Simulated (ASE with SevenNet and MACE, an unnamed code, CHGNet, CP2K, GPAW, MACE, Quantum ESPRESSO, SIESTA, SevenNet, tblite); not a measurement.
**The unslipped end of a generalised stacking fault on (110) of a KCl-RbCl solid solution (80 atoms) in machine-learned potentials**

Aim: run the unslipped end of a generalised stacking fault on (110) of a KCl-RbCl solid solution (80 atoms) in machine-learned potentials and see how near its forces come to a plane-wave reference.

Program: ASE with SevenNet and MACE. Level of theory: the method is named at each step. Results are calculated unless marked as measured.

## 1. Starting point

The cell holds 80 atoms: 13 Rb, 40 Cl and 27 K. Its edges and angles: a = 7.339 Å, b = 10.379 Å, c = 26.049 Å, α = 90.0°, β = 90.0°, γ = 90.0°. CsCl-type KCl lattice (a = 3.6697 Å, the value set for the mixture), cell with z along [110], 2 x 2 x 5 periods; the third cell vector is tilted by 0.000 of [001] and lengthened by 0.1 Å, so the stacking has no slip; displaced by a Gaussian of 0.01 Å; 13 of 40 K sites given to Rb at random (lattice constant by Vegard's rule between KCl and RbCl). Then every atom was moved at random, 0.03 Å r.m.s. a Cartesian component. The structure's axis is c.

The yardstick, on the same geometry:

```
method                                           : Kohn-Sham DFT, PBE, SSSP efficiency 1.3.0 pseudopotentials, plane waves (Quantum ESPRESSO 7.5); sssp-pbe-1.3.0-efficiency, cutoffs 45/360 Ry, Γ point
r.m.s. force component                           : 0.1329 eV/Å
longest force                                    : 0.5355 eV/Å
pressure                                         : 5.386 GPa
gap (highest filled to lowest empty level) : 5.506 eV
time                                             : 11 min on 4 MPI ranks of Arm Neoverse V1, shared host
CPU time                                         : 44 min
```

## 2. SevenNet 0 potential

Method: machine-learned interatomic potential SevenNet 0, trained on PBE(+U) plane-wave data.

File run.py:

```python
import numpy as np
from ase.io import read
import mlip  # loads the published weights by name

atoms = read("structure.xyz")
atoms.calc = mlip.calc("7net-0")
energy = atoms.get_potential_energy()
forces = atoms.get_forces()
print(f"energy {energy:.6f} eV")
print("forces (eV/A)")
for i, (a, f) in enumerate(zip(atoms, forces)):
    print(f"{i:4d} {a.symbol:2s} {f[0]:10.5f} {f[1]:10.5f} {f[2]:10.5f}")
stress = -atoms.get_stress(voigt=False) * 160.21766
print("stress (GPa, compression positive)")
for row in stress:
    print(" ".join(f"{x:10.4f}" for x in row))
```

File structure.xyz:

```xyz
80
Lattice="7.33940 0.00000 0.00000 0.00000 10.37948 0.00000 0.00000 0.00000 26.04870" Properties=species:S:1:pos:R:3 pbc="T T T"
Rb 0.06539 0.01495 25.92497
Cl 1.83698 0.02439 2.56111
K 3.64687 0.02429 25.89814
Cl 5.53552 10.36869 2.61112
K 7.32112 5.20323 25.90726
Cl 1.79133 5.16109 2.55303
K 3.57267 5.19317 25.93018
Cl 5.51827 5.15891 2.57543
K 7.33089 2.57619 2.55355
Cl 1.87720 2.57037 5.18812
Rb 3.68276 2.58792 2.62701
Cl 5.50374 2.54619 5.15165
K 7.30674 10.36796 5.17327
Cl 1.82964 0.05387 7.74402
Rb 3.69091 0.01505 5.20609
Cl 5.47637 10.37242 7.77788
K 0.01945 7.74548 2.66504
Cl 1.81210 7.80402 5.21886
K 3.67374 7.85758 2.59002
Cl 5.53405 7.82685 5.19776
K 7.33147 5.24787 5.18083
Cl 1.85885 5.21226 7.79638
K 3.66838 5.23261 5.15374
Cl 5.55306 5.20230 7.85316
K 7.32237 2.53623 7.86983
Cl 1.86157 2.64832 10.35097
K 3.73854 2.61532 7.80836
Cl 5.47218 2.63525 10.40385
Rb 7.30571 10.33163 10.36738
Cl 1.86340 0.07131 12.97408
Rb 3.61282 0.02066 10.38223
Cl 5.50477 10.35623 12.96157
K 7.30652 7.81139 7.77111
Cl 1.75081 7.79727 10.38067
Rb 3.69509 7.71766 7.80237
Cl 5.52716 7.80506 10.35149
K 0.04316 5.21745 10.40072
Cl 1.79074 5.21133 12.93214
K 3.71352 5.16763 10.39604
Cl 5.46917 5.15009 12.92510
Rb 7.29580 2.58636 12.97850
Cl 1.87023 2.56954 15.58103
K 3.65341 2.64210 12.93683
Cl 5.50088 2.63172 15.53727
K 0.04851 10.28741 15.56618
Cl 1.84028 0.01899 18.17861
K 3.62713 0.04432 15.55811
Cl 5.51270 10.37657 18.16558
K 7.30094 7.77247 12.98163
Cl 1.87045 7.78679 15.54925
K 3.67748 7.79302 12.99023
Cl 5.52576 7.78523 15.60421
K 7.30072 5.14729 15.53284
Cl 1.82068 5.16649 18.10932
Rb 3.69025 5.18372 15.53388
Cl 5.55541 5.20697 18.15516
[... 20 atom lines left out ...]
K 7.31063 7.79893 23.32791
Cl 1.84006 7.80537 25.92653
Rb 3.71175 7.76053 23.31489
Cl 5.51204 7.77298 25.86454
```

Started as:

```bash
OMP_NUM_THREADS=1 python run.py > output.txt
```

Log:

```text
energy -259.652466 eV
forces (eV/A)
   0 Rb   -0.20705   -0.04969    0.13331
   1 Cl   -0.07237   -0.20646   -0.06717
   2 K     0.12295   -0.01505    0.10459
   3 Cl    0.07043   -0.17281   -0.29395
   4 K    -0.04214   -0.00096    0.16553
   5 Cl    0.03229    0.22054   -0.00702
   6 K     0.16392    0.02894    0.16071
   7 Cl   -0.00885    0.27952   -0.08117
   8 K     0.03439    0.05051   -0.02738
   9 Cl   -0.33355    0.29601    0.17120
  10 Rb   -0.03421    0.02104   -0.32852
  11 Cl    0.32312    0.36717    0.29233
  12 K     0.14088    0.11168    0.01265
  13 Cl   -0.16667   -0.04429    0.01390
  14 Rb   -0.14641   -0.09067   -0.06485
  15 Cl    0.20488    0.14139   -0.03300
  16 K    -0.02450    0.05824   -0.28723
  17 Cl   -0.04265   -0.14529   -0.20221
  18 K     0.01459   -0.12706   -0.15196
  19 Cl    0.03536   -0.29201   -0.14706
  20 K     0.02656   -0.24035    0.07848
  21 Cl   -0.12672   -0.22447   -0.08209
  22 K    -0.00080   -0.09394    0.03099
  23 Cl    0.07987   -0.20970   -0.21739
[...]
72 K    -0.09231   -0.10971    0.02530
  73 Cl    0.02708    0.05554    0.00053
  74 K     0.03774   -0.23464    0.01048
  75 Cl   -0.02413    0.08682    0.02663
  76 K     0.10534   -0.03959    0.02734
  77 Cl    0.01594   -0.19559    0.22779
  78 Rb   -0.18504    0.00929    0.05356
  79 Cl    0.00004   -0.04507    0.45806
stress (GPa, compression positive)
    5.5531     0.0017     0.0251
    0.0017     5.5287    -0.0081
    0.0251    -0.0081     5.3883
```

Banners, paths, timers and routine set-up lines are dropped from the logs unmarked, and long logs keep their key lines alone; longer cuts are marked.

Numbers from this run, and their distance from the reference:

```yaml
r_m_s_force_component: 0.1435 eV/Å
r_m_s_difference_of_force_components: 15.45 meV/Å
longest_difference_of_force_vectors: 66.41 meV/Å
force_difference_over_r_m_s_force: 11.63 %
slope_of_forces_against_the_reference_s: 1.076
correlation_of_force_components: 0.9967
pressure: 5.49 GPa
pressure_difference: 0.104 GPa
```

Length of the force difference by element (eV/Å):

```tsv
element	atoms	mean	most
Cl	40	0.028	0.066
K	27	0.018	0.034
Rb	13	0.023	0.038
```

A closer look about Cl12, which bears the longest force: 9 atoms, nearest first, numbered in the order of the input, with positions taken from that point.

```tsv
atom	x	y	z	distance (Å)	bonds	Fx	Fy	Fz (eV/Å)
Cl12	0.00	0.00	0.00	0.00	8	0.323	0.367	0.292
Rb11	-1.82	0.04	-2.52	3.11	8	-0.034	0.021	-0.329
Rb15	-1.81	-2.53	0.05	3.11	8	-0.146	-0.091	-0.065
K13	1.80	-2.56	0.02	3.13	8	0.141	0.112	0.013
K9	1.83	0.03	-2.60	3.18	8	0.034	0.051	-0.027
K27	-1.77	0.07	2.66	3.19	8	-0.133	0.066	-0.117
K23	-1.84	2.69	0.00	3.25	8	-0.001	-0.094	0.031
K21	1.83	2.70	0.03	3.26	8	0.027	-0.240	0.078
K25	1.82	-0.01	2.72	3.27	8	0.083	0.177	-0.206
```

Atoms are counted from 1 here, from 0 in the log.

Forces lie 12 % from the reference's.

## 3. MACE MPA-0 medium potential

Method: machine-learned interatomic potential MACE MPA-0 medium, trained on PBE(+U) plane-wave data.

run.py: that of step 2 with these lines changed.

```diff
@@ -5,3 +5,3 @@
 atoms = read("structure.xyz")
-atoms.calc = mlip.calc("7net-0")
+atoms.calc = mlip.calc("mace-mpa-0-medium")
 energy = atoms.get_potential_energy()
```

structure.xyz is that of step 2.

Log:

```text
energy -261.360869 eV
forces (eV/A)
   0 Rb   -0.20286   -0.04571    0.11590
   1 Cl   -0.06350   -0.21783   -0.06625
   2 K     0.12382   -0.01300    0.08955
   3 Cl    0.06562   -0.18156   -0.26865
   4 K    -0.04639   -0.01279    0.14480
   5 Cl    0.02884    0.24004   -0.00789
   6 K     0.17025    0.01997    0.13075
   7 Cl   -0.00796    0.28908   -0.06289
   8 K     0.02900    0.03621   -0.00738
   9 Cl   -0.31627    0.28918    0.14876
  10 Rb   -0.03263    0.00764   -0.30194
  11 Cl    0.30461    0.35428    0.27983
  12 K     0.13132    0.12160    0.02311
  13 Cl   -0.17166   -0.05907    0.02972
  14 Rb   -0.13273   -0.05491   -0.05925
  15 Cl    0.20465    0.12657   -0.02452
  16 K    -0.02804    0.07237   -0.27681
  17 Cl   -0.04581   -0.14964   -0.21484
  18 K     0.01342   -0.11841   -0.15412
  19 Cl    0.04003   -0.28706   -0.15242
  20 K     0.03131   -0.24169    0.07577
  21 Cl   -0.11282   -0.19313   -0.07910
  22 K    -0.00365   -0.11557    0.04675
  23 Cl    0.06848   -0.18993   -0.21203
[...]
72 K    -0.09708   -0.09903    0.00894
  73 Cl    0.02665    0.05854   -0.00544
  74 K     0.03586   -0.23039    0.00126
  75 Cl   -0.02521    0.08811    0.02934
  76 K     0.09314   -0.03132    0.00733
  77 Cl    0.01777   -0.19895    0.22816
  78 Rb   -0.17696    0.01640    0.04158
  79 Cl    0.00065   -0.05790    0.45150
stress (GPa, compression positive)
    4.8455     0.0030     0.0221
    0.0030     4.8017    -0.0074
    0.0221    -0.0074     4.6713
```

Compared with the plane-wave run:

| Item | Value |
| --- | --- |
| r.m.s. force component | 0.1396 eV/Å |
| r.m.s. difference of force components | 12.46 meV/Å |
| longest difference of force vectors | 58.7 meV/Å |
| force difference over r.m.s. force | 9.376 % |
| slope of forces against the reference's | 1.047 |
| correlation of force components | 0.997 |
| pressure | 4.773 GPa |
| pressure difference | -0.6132 GPa |

Against the first run (12 %), the force difference from the reference is 9.4 %.

## 4. Side by side

Differences are against the plane-wave reference, forces as r.m.s. over components; share is that over the reference's r.m.s. force, slope the least-squares factor from reference forces to these. Total energies of different programs have different zeros and aren't compared.

```tsv
run	Δ force, r.m.s. (meV/Å)	share (%)	slope	Δ pressure (GPa)	cores	CPU time	memory (GiB)
reference	-	-	-	-	4	44 min	5.1
SevenNet 0 potential	15.5	11.6	1.076	0.104	1	-	-
MACE MPA-0 medium potential	12.5	9.38	1.047	-0.613	1	-	-
```

CPU time is summed over cores on a shared host, where runs went side by side, so it is rough. Memory under MPI is the largest rank's times the ranks.

## 5. What came out

```json
{
 "nearest in forces": "MACE MPA-0 medium potential, 9.4 %"
}
```

**Reading.** Machine-learned potentials differ by 9.4 % (MACE MPA-0 medium potential) to 12 % (SevenNet 0 potential); they were trained on other programs' data. The reference's pressure holds the uncorrected Pulay stress of its 45 Ry basis, so small pressure differences, and their order, may be the reference's own error. Machine-learned potentials mimic data converged in k, so the reference's own k-point error enters their differences. The host structure and its lattice constant were typed by rule, without a check against the phase diagram. The reference's pressure of 5.4 GPa says that the cell would expand at this level of theory. The electronic-structure runs sample only Γ, in a cell whose shortest periodic width is 7 Å.

[Also dropped from logs without a mark: logging warnings of Python, and SIESTA's first energy breakdown and zero terms.]

[Logs are printed without paths, hosts, clocks, repeated set-up lines and the standing remarks that a program may print on its own settings, such as how far it seeks lower states.]

[Hosts, paths, dates, database ids (printed as entryN), source tags and the programs' standing remarks are cut or masked in the printed files.]
